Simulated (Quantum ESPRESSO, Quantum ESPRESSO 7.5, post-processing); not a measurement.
**1T-GeI2, 1 layer: vacuum convergence**

Which setting serves for 1T-GeI2, 1 layer? The runs below step through one kind of setting.

Main program and level: Quantum ESPRESSO 7.5; plane-wave DFT, PBE, GBRV ultrasoft pseudopotentials.

Report form: the programs' logs are mostly left out.

## Step 1: Set-up

The cell holds 3 atoms: 2 I and 1 Ge. Its edges and angles: a = 4.330 Å, b = 4.330 Å, c = 25.789 Å, α = 90.0°, β = 90.0°, γ = 120.0°. It derives from GeI2. Vacuum lies along c.

This sheet is a model structure: its symmetry is held, and its stability is not tested here.

## Step 2: Self-consistent run: 24 Å of vacuum

The first run is the reference of the series.

Input file c0.in:

```
&control
  prefix = 'c0'
  outdir = './out'
  pseudo_dir = './pseudo'
  calculation = 'scf'
  tprnfor = .true.
/
&system
  ibrav = 0
  nat = 3
  ntyp = 2
  ecutwfc = 40
  ecutrho = 200
  occupations = 'smearing'
  smearing = 'fd'
  degauss = 0.004
/
&electrons
  conv_thr = 1e-07
  mixing_beta = 0.4
  electron_maxstep = 120
  mixing_mode = 'local-TF'
/
ATOMIC_SPECIES
  I   126.9045  i_pbe_v1.uspp.F.UPF
  Ge  72.6300  ge_pbe_v1.4.uspp.F.UPF
CELL_PARAMETERS angstrom
  4.33000000000000 0.00000000000000 0.00000000000000
  -2.16500000000000 3.74988999838662 0.00000000000000
  0.00000000000000 0.00000000000000 25.78885438199983
ATOMIC_POSITIONS crystal
  I   0.666666666667 0.333333333333 0.465317296466
  Ge  0.000000000000 0.000000000000 0.500000000000
  I   0.333333333333 0.666666666667 0.534682703534
K_POINTS automatic
  6 6 1 0 0 0
```

On the command line:

```bash
$ OMP_NUM_THREADS=1 mpirun -n 4 pw.x -nk 2 -in c0.in > c0.out
```

It took 9.8 s on 4 MPI ranks of AMD EPYC 9R45, shared host; peak memory 0.62 GiB; 38 s of CPU time.

Read from the output:

| Quantity | Value |
| --- | --- |
| free energy | -4690.5210 eV |
| Fermi energy | -1.457 eV |
| valence top, on the run's zero | -1.866 eV |
| conduction bottom, on the run's zero | -1.008 eV |
| gap by band count | 0.8583 eV |

The program's own clock; routines nest. Time by routine:

| routine | wall time (s) | calls |
| --- | --- | --- |
| PWSCF | 9.16 | 1 |
| electrons | 7.91 | 1 |
| c_bands | 2.61 | 12 |
| cegterg | 2.32 | 48 |
| sum_band | 2.17 | 12 |
| h_psi | 1.94 | 195 |
| fftw | 1.86 | 5098 |
| vloc_psi | 1.69 | 195 |
| newd | 1.59 | 12 |
| mix_rho | 1.28 | 12 |
| ffts | 1.03 | 1254 |
| init_run | 0.93 | 1 |
| fft | 0.43 | 166 |
| v_of_rho | 0.39 | 12 |

The run needed 11 iterations to bring the estimated error under 1e-07 Ry; the largest force on any atom, held or free, is 5.04 eV/Å, so this geometry is far from relaxed and its levels are not those of the real material.

## Step 3: Potential by pp.x

plot_num = 11 writes the bare and Hartree potential. It leaves out exchange and correlation, which fade slowly, so it flattens close to the surface.

Input file c0.pot.in:

```
&inputpp
  prefix = 'c0'
  outdir = './out'
  filplot = 'c0.pot.dat'
  plot_num = 11
/
```

On the command line:

```bash
$ OMP_NUM_THREADS=1 mpirun -n 4 pp.x -in c0.pot.in > c0.pot.out
```

Run time: 1.3 s. Hardware: 4 MPI ranks; peak memory 0.15 GiB; 4.3 s of CPU time.

This step gave:

```
potential in the middle of the vacuum, over the valence top : 4.371 eV
```

Electrostatic potential energy of an electron; zero at the highest filled level of the SCF mesh. Table of potential energy, planar mean by z:

| z (Å) | potential energy, planar mean (eV) |
| --- | --- |
| 0.0 | 4.37 |
| 0.5 | 4.37 |
| 1.0 | 4.37 |
| 1.5 | 4.37 |
| 2.0 | 4.37 |
| 2.5 | 4.37 |
| 3.0 | 4.37 |
| 3.5 | 4.37 |
| 4.0 | 4.37 |
| 4.5 | 4.37 |
| 5.0 | 4.37 |
| 5.5 | 4.37 |
| 6.0 | 4.37 |
| 6.5 | 4.37 |
| 7.0 | 4.37 |
| 7.5 | 4.37 |
| 8.0 | 4.37 |
| 8.5 | 4.37 |
| 9.0 | 4.36 |
| 9.5 | 4.33 |
| 10.0 | 4.20 |
| 10.5 | 3.67 |
| 11.0 | 1.47 |
| 11.5 | -6.63 |
| 12.0 | -13.8 |
| 12.5 | -13.6 |
| 13.0 | -11.2 |
| 13.5 | -14.6 |
| 14.0 | -11.6 |
| 14.5 | -2.58 |
| 15.0 | 2.79 |
| 15.5 | 3.99 |
| 16.0 | 4.28 |
| 16.5 | 4.35 |
| 17.0 | 4.36 |
| 17.5 | 4.37 |
| 18.0 | 4.37 |
| 18.5 | 4.37 |
| 19.0 | 4.37 |
| 19.5 | 4.37 |
| 20.0 | 4.37 |
| 20.5 | 4.37 |
| 21.0 | 4.37 |
| 21.5 | 4.37 |
| 22.0 | 4.37 |
| 22.5 | 4.37 |
| 23.0 | 4.37 |
| 23.5 | 4.37 |
| 24.0 | 4.37 |
| 24.5 | 4.37 |
| 25.0 | 4.37 |
| 25.5 | 4.37 |

Inside the slab this potential holds the local part of the pseudopotentials, which can be repulsive at the nuclei; only its value in the vacuum has a meaning of its own.

## Step 4: Self-consistent run: 18 Å of vacuum

c2.in, as its differences from the input of step 2:

```diff
@@ -1,3 +1,3 @@
 &control
-  prefix = 'c0'
+  prefix = 'c2'
   outdir = './out'
@@ -29,7 +29,7 @@
   -2.16500000000000 3.74988999838662 0.00000000000000
-  0.00000000000000 0.00000000000000 25.78885438199983
+  0.00000000000000 0.00000000000000 19.78885438199983
 ATOMIC_POSITIONS crystal
-  I   0.666666666667 0.333333333333 0.465317296466
+  I   0.666666666667 0.333333333333 0.454801466839
   Ge  0.000000000000 0.000000000000 0.500000000000
-  I   0.333333333333 0.666666666667 0.534682703534
+  I   0.333333333333 0.666666666667 0.545198533161
 K_POINTS automatic
```

On the command line:

```bash
$ OMP_NUM_THREADS=1 mpirun -n 4 pw.x -nk 2 -in c2.in > c2.out
```

Run time: 7.5 s. Hardware: 4 MPI ranks; peak memory 0.61 GiB; 29 s of CPU time.

This step gave:

```
free energy                          : -4690.5211 eV
Fermi energy                         : -0.6965 eV
valence top, on the run's zero       : -1.106 eV
conduction bottom, on the run's zero : -0.2475 eV
gap by band count                    : 0.8584 eV
```

The program's own clock; routines nest. Time by routine:

| routine | wall time (s) | calls |
| --- | --- | --- |
| PWSCF | 6.82 | 1 |
| electrons | 5.54 | 1 |
| c_bands | 1.9 | 11 |
| cegterg | 1.68 | 44 |
| sum_band | 1.51 | 11 |
| h_psi | 1.41 | 178 |
| fftw | 1.37 | 4750 |
| vloc_psi | 1.25 | 178 |
| newd | 1.12 | 11 |
| init_run | 1.02 | 1 |
| mix_rho | 0.84 | 11 |
| ffts | 0.81 | 1129 |
| fft | 0.52 | 153 |
| hinit0 | 0.46 | 1 |

## Step 5: Electrostatic potential

Input file c2.pot.in:

```
&inputpp
  prefix = 'c2'
  outdir = './out'
  filplot = 'c2.pot.dat'
  plot_num = 11
/
```

On the command line:

```bash
$ OMP_NUM_THREADS=1 mpirun -n 4 pp.x -in c2.pot.in > c2.pot.out
```

It took 1.4 s on 4 MPI ranks; peak memory 0.12 GiB; 4.7 s of CPU time.

Read from the output:

```
potential in the middle of the vacuum, over the valence top : 4.370 eV
```

Counted from each run's own zero (the valence top), the vacuum level differs from the first run's by -1 meV.

## Step 6: Self-consistent run: 14 Å of vacuum

c4.in, as its differences from the input of step 4:

```diff
@@ -1,3 +1,3 @@
 &control
-  prefix = 'c2'
+  prefix = 'c4'
   outdir = './out'
@@ -29,7 +29,7 @@
   -2.16500000000000 3.74988999838662 0.00000000000000
-  0.00000000000000 0.00000000000000 19.78885438199983
+  0.00000000000000 0.00000000000000 15.78885438199983
 ATOMIC_POSITIONS crystal
-  I   0.666666666667 0.333333333333 0.454801466839
+  I   0.666666666667 0.333333333333 0.443350722645
   Ge  0.000000000000 0.000000000000 0.500000000000
-  I   0.333333333333 0.666666666667 0.545198533161
+  I   0.333333333333 0.666666666667 0.556649277355
 K_POINTS automatic
```

On the command line:

```bash
$ OMP_NUM_THREADS=1 mpirun -n 4 pw.x -nk 2 -in c4.in > c4.out
```

The job ended after 5.6 s (4 MPI ranks; peak memory 0.56 GiB).

Numbers from this step:

| Quantity | Value |
| --- | --- |
| Fermi energy | 0.13 eV |
| valence top, on the run's zero | -0.2792 eV |
| conduction bottom, on the run's zero | 0.5787 eV |
| gap by band count | 0.8580 eV |

The program's own clock; routines nest. Time by routine:

| routine | wall time (s) | calls |
| --- | --- | --- |
| PWSCF | 4.94 | 1 |
| electrons | 4.06 | 1 |
| c_bands | 1.43 | 10 |
| cegterg | 1.26 | 40 |
| sum_band | 1.1 | 10 |
| h_psi | 1.07 | 171 |
| fftw | 1.05 | 4386 |
| vloc_psi | 0.95 | 171 |
| newd | 0.81 | 10 |
| init_run | 0.65 | 1 |
| mix_rho | 0.62 | 10 |
| ffts | 0.55 | 1004 |
| fft | 0.3 | 140 |
| hinit0 | 0.29 | 1 |

## Step 7: Electrostatic potential

Input file c4.pot.in:

```
&inputpp
  prefix = 'c4'
  outdir = './out'
  filplot = 'c4.pot.dat'
  plot_num = 11
/
```

On the command line:

```bash
$ OMP_NUM_THREADS=1 mpirun -n 4 pp.x -in c4.pot.in > c4.pot.out
```

It took 1.1 s on 4 MPI ranks; peak memory 0.12 GiB.

Counted from each run's own zero (the valence top), the vacuum level differs from the first run's by -0 meV.

## Step 8: Ground state: 12 Å of vacuum

c6.in, as its differences from the input of step 6:

```diff
@@ -1,3 +1,3 @@
 &control
-  prefix = 'c4'
+  prefix = 'c6'
   outdir = './out'
@@ -29,7 +29,7 @@
   -2.16500000000000 3.74988999838662 0.00000000000000
-  0.00000000000000 0.00000000000000 15.78885438199983
+  0.00000000000000 0.00000000000000 13.78885438199983
 ATOMIC_POSITIONS crystal
-  I   0.666666666667 0.333333333333 0.443350722645
+  I   0.666666666667 0.333333333333 0.435134046222
   Ge  0.000000000000 0.000000000000 0.500000000000
-  I   0.333333333333 0.666666666667 0.556649277355
+  I   0.333333333333 0.666666666667 0.564865953778
 K_POINTS automatic
```

On the command line:

```bash
$ OMP_NUM_THREADS=1 mpirun -n 4 pw.x -nk 2 -in c6.in > c6.out
```

Run time: 4.9 s. Hardware: 4 MPI ranks; peak memory 0.46 GiB; 19 s of CPU time.

Numbers from this step:

```
Fermi energy                         : 0.7232 eV
valence top, on the run's zero       : 0.3139 eV
conduction bottom, on the run's zero : 1.172 eV
gap by band count                    : 0.8581 eV
```

## Step 9: Electrostatic potential

Input file c6.pot.in:

```
&inputpp
  prefix = 'c6'
  outdir = './out'
  filplot = 'c6.pot.dat'
  plot_num = 11
/
```

On the command line:

```bash
$ OMP_NUM_THREADS=1 mpirun -n 4 pp.x -in c6.pot.in > c6.pot.out
```

The job ended after 1.3 s (4 MPI ranks; peak memory 0.12 GiB).

Read from the output:

```
potential in the middle of the vacuum, over the valence top : 4.371 eV
```

Counted from each run's own zero (the valence top), the vacuum level differs from the first run's by +0 meV.

## Step 10: Ground state: 10 Å of vacuum

c8.in, as its differences from the input of step 8:

```diff
@@ -1,3 +1,3 @@
 &control
-  prefix = 'c6'
+  prefix = 'c8'
   outdir = './out'
@@ -29,7 +29,7 @@
   -2.16500000000000 3.74988999838662 0.00000000000000
-  0.00000000000000 0.00000000000000 13.78885438199983
+  0.00000000000000 0.00000000000000 11.78885438199983
 ATOMIC_POSITIONS crystal
-  I   0.666666666667 0.333333333333 0.435134046222
+  I   0.666666666667 0.333333333333 0.424129422417
   Ge  0.000000000000 0.000000000000 0.500000000000
-  I   0.333333333333 0.666666666667 0.564865953778
+  I   0.333333333333 0.666666666667 0.575870577583
 K_POINTS automatic
```

On the command line:

```bash
$ OMP_NUM_THREADS=1 mpirun -n 4 pw.x -nk 2 -in c8.in > c8.out
```

Run time: 4.2 s. Hardware: 4 MPI ranks; peak memory 0.39 GiB; 16 s of CPU time.

Numbers from this step:

| Property | Result |
| --- | --- |
| free energy | -4690.5213 eV |
| Fermi energy | 1.517 eV |
| valence top, on the run's zero | 1.108 eV |
| conduction bottom, on the run's zero | 1.966 eV |
| gap by band count | 0.8584 eV |

## Step 11: Electrostatic potential

Input file c8.pot.in:

```
&inputpp
  prefix = 'c8'
  outdir = './out'
  filplot = 'c8.pot.dat'
  plot_num = 11
/
```

On the command line:

```bash
$ OMP_NUM_THREADS=1 mpirun -n 4 pp.x -in c8.pot.in > c8.pot.out
```

Wall time 1.1 s (4 MPI ranks); peak memory 0.12 GiB.

This step gave:

- potential in the middle of the vacuum, over the valence top: 4.372 eV

Counted from each run's own zero (the valence top), the vacuum level differs from the first run's by +1 meV.

## Step 12: SCF with pw.x: 8 Å of vacuum

c10.in, as its differences from the input of step 10:

```diff
@@ -1,3 +1,3 @@
 &control
-  prefix = 'c8'
+  prefix = 'c10'
   outdir = './out'
@@ -29,7 +29,7 @@
   -2.16500000000000 3.74988999838662 0.00000000000000
-  0.00000000000000 0.00000000000000 11.78885438199983
+  0.00000000000000 0.00000000000000 9.78885438199983
 ATOMIC_POSITIONS crystal
-  I   0.666666666667 0.333333333333 0.424129422417
+  I   0.666666666667 0.333333333333 0.408628001184
   Ge  0.000000000000 0.000000000000 0.500000000000
-  I   0.333333333333 0.666666666667 0.575870577583
+  I   0.333333333333 0.666666666667 0.591371998816
 K_POINTS automatic
```

On the command line:

```bash
$ OMP_NUM_THREADS=1 mpirun -n 4 pw.x -nk 2 -in c10.in > c10.out
```

Wall time 3.5 s (4 MPI ranks); peak memory 0.29 GiB; 13 s of CPU time.

Numbers from this step:

| Property | Result |
| --- | --- |
| free energy | -4690.5234 eV |
| Fermi energy | 2.632 eV |
| valence top, on the run's zero | 2.221 eV |
| conduction bottom, on the run's zero | 3.082 eV |
| gap by band count | 0.8618 eV |

## Step 13: Electrostatic potential

Input file c10.pot.in:

```
&inputpp
  prefix = 'c10'
  outdir = './out'
  filplot = 'c10.pot.dat'
  plot_num = 11
/
```

On the command line:

```bash
$ OMP_NUM_THREADS=1 mpirun -n 4 pp.x -in c10.pot.in > c10.pot.out
```

Wall time 1.1 s (4 MPI ranks); peak memory 0.12 GiB; 3.8 s of CPU time.

Read from the output:

```
potential in the middle of the vacuum, over the valence top : 4.383 eV
```

Counted from each run's own zero (the valence top), the vacuum level differs from the first run's by +12 meV.

## Step 14: The series side by side

All levels:

| level | vacuum level over the valence top (eV) | its change from the first (meV) | energy from the first (meV an atom) | SCF iterations | wall time (s) | peak memory (GiB) | CPU time (s) |
| --- | --- | --- | --- | --- | --- | --- | --- |
| 24 Å of vacuum | 4.371 | 0 | 0 | 11 | 9.81 | 0.62 | 38.48 |
| 18 Å of vacuum | 4.37 | -0.6787 | -0.009547 | 10 | 7.46 | 0.61 | 29.11 |
| 14 Å of vacuum | 4.37 | -0.2048 | -0.01819 | 9 | 5.59 | 0.56 | 21.56 |
| 12 Å of vacuum | 4.371 | 0.06344 | -0.02234 | 8 | 4.87 | 0.46 | 18.75 |
| 10 Å of vacuum | 4.372 | 0.9527 | -0.07191 | 8 | 4.19 | 0.39 | 16.02 |
| 8 Å of vacuum | 4.383 | 12.33 | -0.7962 | 8 | 3.54 | 0.29 | 13.42 |

## Step 15: Outcome

```
vacuum level over the valence top, 24 Å of vacuum                                                                  : 4.371 eV
cheapest step of the main series that, with all steps before it, keeps the vacuum level within 20 meV of the first : 8 Å of vacuum: +12 meV, 13 s of CPU time against 38 s
setting with the largest shift of the level                                                                        : 8 Å of vacuum: +12 meV
```

**Reading.** The cheapest step of the main series that, with all steps before it, keeps the vacuum level within 20 meV of the first is 8 Å of vacuum: +12 meV, 13 s of CPU time against 38 s. Over the series the energy moves by up to 0.796 meV an atom and the vacuum level by up to 12 meV. The level is read in the middle of the vacuum, where a short gap still holds the tails of both faces. The times come from a shared host and are rough. Peak memory is sampled during the run and can miss the peak. The geometry is as built, not relaxed.

[Logs are printed without paths, hosts, clocks, repeated set-up lines and the standing remarks that a program may print on its own settings, such as how far it seeks lower states.]

[Hosts, paths, dates, database ids (printed as entryN), source tags and the programs' standing remarks are cut or masked in the printed files.]

[Maps of the electrostatic potential energy from the unnamed code leave out the sawtooth potential of an applied field or a dipole correction, so their vacuum need not be flat; planar profiles and work functions include it.]
